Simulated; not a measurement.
# Changed inputs in constrained RPA: CuF2 (1T sheet), part 2 of 2

Aim: hold the target of a cRPA run on CuF2 (1T sheet) and move one thing at a time.

Constrained RPA on PBEsol, plane waves, PAW.

So far. Step 4 (Changed: 3×3×1 mesh): On the Cu eg shell, screening brings the on-site interaction from 18.5 eV down to U = 5.67 eV. Step 6 (Changed: accuracy low): On the Cu eg shell, screening brings the on-site interaction from 18.6 eV down to U = 5.51 eV.

### Step 7. Changed: a wide Fermi-Dirac smearing

input.yaml reads:

```yaml
crystal:
  lattice:
    - [0.0, -2.21760441, 2.21760441]
    - [2.21760441, 0.0, -2.21760441]
    - [16.63717949, 16.63717949, 16.63717949]
  atoms:
    - { symbol: Cu, position: [0.0, 0.0, 0.3211399461] }
    - { symbol: F, position: [0.3333333333, 0.6666666667, 0.3524955676] }
    - { symbol: F, position: [0.6666666667, 0.3333333333, 0.2897843245] }
  periodic: [true, true, false]
kpoints:
  mp_grid: { grid: [12, 12, 1] }
hamiltonian:
  xc: pbesol
scf:
  occupations: { method: fermi_dirac, width: 0.5 }
  n_extra_bands: 19
  max_iter: 150
  lower_state_search: "off"
output:
  crpa:
    kmesh: [6, 6, 1]
    target_bands: [v2, v1]
    projections: [{ species: Cu, l: d, shell: 3, orbitals: [dz2, dx2-y2] }]
```

On the command line:

```bash
dft run input.yaml --threads 4 --pin off --max-ram 14745MiB --backend cpu --events-out ev --progress --plain --runs-dir out
```

Numbers of over 12 decimals in the logs are rounded to 6 here.

What it wrote:

```text
scf.n_extra_bands = 19 over 17 filled bands (N_el = 33.0): the run solves 36 bands
Engine: dft, aarch64-unknown-linux-gnu
Pseudopotentials: kind: paw
Pseudopotential: Cu, paw, valence charge 19, recommended cutoff 420 eV (normal), Cu.paw
Pseudopotential: F, paw, valence charge 7, recommended cutoff 420 eV (normal), F.paw
Functional definition: PBEsol
  exchange = pbesol_x
  correlation = pbesol_c
[...]
k-point 18: bands = [... 13 lower, -8.5631, -8.5631, -7.6113, -7.6113, 1.7527, 3.9563, 4.4544, 4.4544, ... 15 higher]
  the weakly bound empty levels are not read free of the cell's end (no_gap_told)
Error: cRPA refused: cRPA: band v5 at k-index 0 must be full below output.crpa.target_bands = [v2, v1] or empty above, but its occupation deviates by 1.22e-2 of a full band (tolerance 1e-3). Include the band in the window or, for the tail of a fermi_dirac temperature, lower scf.occupations.width or leave the width out
[key lines of the parts left out:]
SCF converged after 7 iterations
Free energy (F): -8188.939540 eV
Fermi energy:    -6.776931 eV
```

Run time: 4.2 s. Hardware: 4 threads of Arm Neoverse V1, shared host; peak memory 0.58 GiB.

The self-consistent loop converged; the step after it was not made. The program's words: cRPA refused: cRPA: band v5 at k-index 0 must be full below output.crpa.target_bands = [v2, v1] or empty above, but its occupation deviates by 1.22e-2 of a full band (tolerance 1e-3). Include the band in the window or, for the tail of a fermi_dirac temperature, lower scf.occupations.width or leave the width out

The fault put into this input: a wide Fermi-Dirac smearing.

### Step 8. Changed: potentials

Edit input.yaml of step 7 so:

```diff
@@ -14,4 +14,5 @@
   xc: pbesol
+  pseudopotentials: { kind: paw, source: dft }
 scf:
-  occupations: { method: fermi_dirac, width: 0.5 }
+  occupations: { method: gaussian, width: 0.08 }
   n_extra_bands: 19
```

What it wrote:

```text
[...]
Crystal: 3 atoms, lattice volume = 245.453 Å³
Basis set: ecut = 1050 eV, 18951 PW (Γ)
Bands: 36, of which v1, the nominal top of the filled ones, is band 17 counted from 1 (16 counted from 0)
Symmetry: 12 space group operations
[...]
k-points: 19 of 144
[...]
the weakly bound empty levels are not read free of the cell's end (no_gap_told)
[...]
χ-basis size per q: N_G = 817..927
[...]
Site 0, 3D, 2 of 5 d orbitals (Wannier functions 1, 2; wannier90's mr 1, 4):
      screened: U = 5.5272 eV, U' = 4.4468 eV, J = 0.5402 eV
      screened, to within: U = 9.1e-3 eV, U' = 9.1e-3 eV, J = 7.6e-4 eV
      bare: V = 18.5757 eV, V' = 16.9954 eV, J = 0.7901 eV
[...]
[key lines of the parts left out:]
SCF converged after 11 iterations
Free energy (F): -8187.973424 eV
Fermi energy:    -7.188772 eV
```

Wall time 4.8 min (4 threads); peak memory 4.4 GiB.

This step gave:

| Quantity | Value |
| --- | --- |
| U | 5.527 eV |
| U prime (inter-orbital) | 4.447 eV |
| J | 0.5402 eV |
| bare V | 18.58 eV |
| bare J | 0.7901 eV |
| stated bound on U | 0.009034 eV |
| U over bare V | 0.2976 |
| electrons in the window | 3.000 |
| head of the constrained inverse dielectric matrix | 0.7767 |
| least eigenvalue of the projection's overlap | 0.5362 |
| target functions | 2 |
| bands in the sums | 34 |
| width of the target bands | 0.6753 eV |
| weight of the projected orbitals in the window | 0.6839 |

On the Cu eg shell, screening brings the on-site interaction from 18.6 eV down to U = 5.53 eV.

### Step 9. Changed: strain +3%

The cell differs from the one that the last finished run ended in (a 3.136 → 3.230 Å, b 3.136 → 3.230 Å).

Edit input.yaml of step 8 so:

```diff
@@ -2,4 +2,4 @@
   lattice:
-    - [0.0, -2.21760441, 2.21760441]
-    - [2.21760441, 0.0, -2.21760441]
+    - [0.0, -2.2841325423, 2.2841325423]
+    - [2.2841325423, 0.0, -2.2841325423]
     - [16.63717949, 16.63717949, 16.63717949]
@@ -14,3 +14,2 @@
   xc: pbesol
-  pseudopotentials: { kind: paw, source: dft }
 scf:
@@ -25 +24,6 @@
     projections: [{ species: Cu, l: d, shell: 3, orbitals: [dz2, dx2-y2] }]
+  local_orbitals:
+    kmesh: [12, 12, 1]
+    orbitals: [{ species: Cu, l: d, shell: 3, orbitals: [dz2, dx2-y2] }]
+    window: { bands: [v2, v1] }
+    seedname: lo
```

What it wrote:

```text
[...]
Crystal: 3 atoms, lattice volume = 260.402 Å³
Basis set: ecut = 420 eV, 5173 PW (Γ)
Bands: 36, of which v1, the nominal top of the filled ones, is band 17 counted from 1 (16 counted from 0)
Symmetry: 12 space group operations
[...]
k-points: 19 of 144
[...]
the weakly bound empty levels are not read free of the cell's end (no_gap_told)
[...]
χ-basis size per q: N_G = 889..969
[...]
Site 0, 3D, 2 of 5 d orbitals (Wannier functions 1, 2; wannier90's mr 1, 4):
      screened: U = 5.1705 eV, U' = 4.1440 eV, J = 0.5133 eV
      screened, to within: U = 9.0e-3 eV, U' = 9.0e-3 eV, J = 7.4e-4 eV
      bare: V = 18.0508 eV, V' = 16.5189 eV, J = 0.7659 eV
[...]
[key lines of the parts left out:]
SCF converged after 9 iterations
Free energy (F): -8187.932804 eV
Fermi energy:    -7.445967 eV
```

Elapsed: 81 s, on 4 threads; peak memory 1.5 GiB; 4.9 min of CPU time.

This step gave:

```yaml
u: 5.170 eV
u_prime_inter_orbital: 4.144 eV
j: 0.5133 eV
bare_v: 18.05 eV
bare_j: 0.7659 eV
stated_bound_on_u: 0.008990 eV
u_over_bare_v: 0.2864
electrons_in_the_window: 3.000
head_of_the_constrained_inverse_dielectric_matrix: 0.7675
least_eigenvalue_of_the_projection_s_overlap: 0.4893
target_functions: 2
bands_in_the_sums: 34
r_m_s_miss_of_the_model_bands: 1.90e-5 eV
width_of_the_target_bands: 0.6541 eV
weight_of_the_projected_orbitals_in_the_window: 0.6749
```

On the Cu eg shell, screening brings the on-site interaction from 18.1 eV down to U = 5.17 eV.

### Step 10. Side by side

Times are wall times on 4 threads of Arm Neoverse V1, shared host, good to a factor of about two.

```tsv
run	bare V (eV)	U (eV)	J (eV)	bound on U (eV)	width (eV)	time
target window	18.57	5.530	0.542	0.0081	0.68	62 s
9×9×1 mesh	18.55	5.540	0.542	0.0074	0.68	2.7 min
3×3×1 mesh	18.45	5.671	0.531	0.0130	0.68	20 s
accuracy low	18.57	5.513	0.541	0.1163	0.68	43 s
potentials	18.58	5.527	0.540	0.0090	0.68	4.8 min
strain +3%	18.05	5.170	0.513	0.0090	0.65	81 s
```

### Step 11. What came out

```yaml
target_window: U 5.53 eV, J 0.54 eV
9x9x1_mesh: U 5.54 eV, J 0.54 eV
3x3x1_mesh: U 5.67 eV, J 0.53 eV
accuracy_low: U 5.51 eV, J 0.54 eV
potentials: U 5.53 eV, J 0.54 eV
strain_plus_3: U 5.17 eV, J 0.51 eV
```

What this shows: 9×9×1 mesh moves U by +0.01 eV (within the solver's bounds, for the mean over orbitals) at 2.7 times the time. 3×3×1 mesh moves U by +0.14 eV at 0.32 times the time. Accuracy low moves U by −0.02 eV (within the solver's bounds, for the mean over orbitals). Potentials moves U by −0.002 eV (within the solver's bounds, for the mean over orbitals) at 4.7 times the time. Strain +3% moves U by −0.36 eV. The printed bound covers the solver alone, not the mesh. The parent state is non-magnetic and the interaction static (zero frequency); U depends on the window and the orbitals, so it belongs to this model alone.

[Paths, hosts, dates, memory and timing lines, banners, echoed tables and standing remarks are left out of the program output.]

[Logs are printed without paths, hosts, clocks, repeated set-up lines and the standing remarks that a program may print on its own settings, such as how far it seeks lower states.]

[Runs of the session that timed out or met a known fault of the program may be left out.]

[Hosts, paths, dates, database ids (printed as entryN), source tags and the programs' standing remarks are cut or masked in the printed files.]
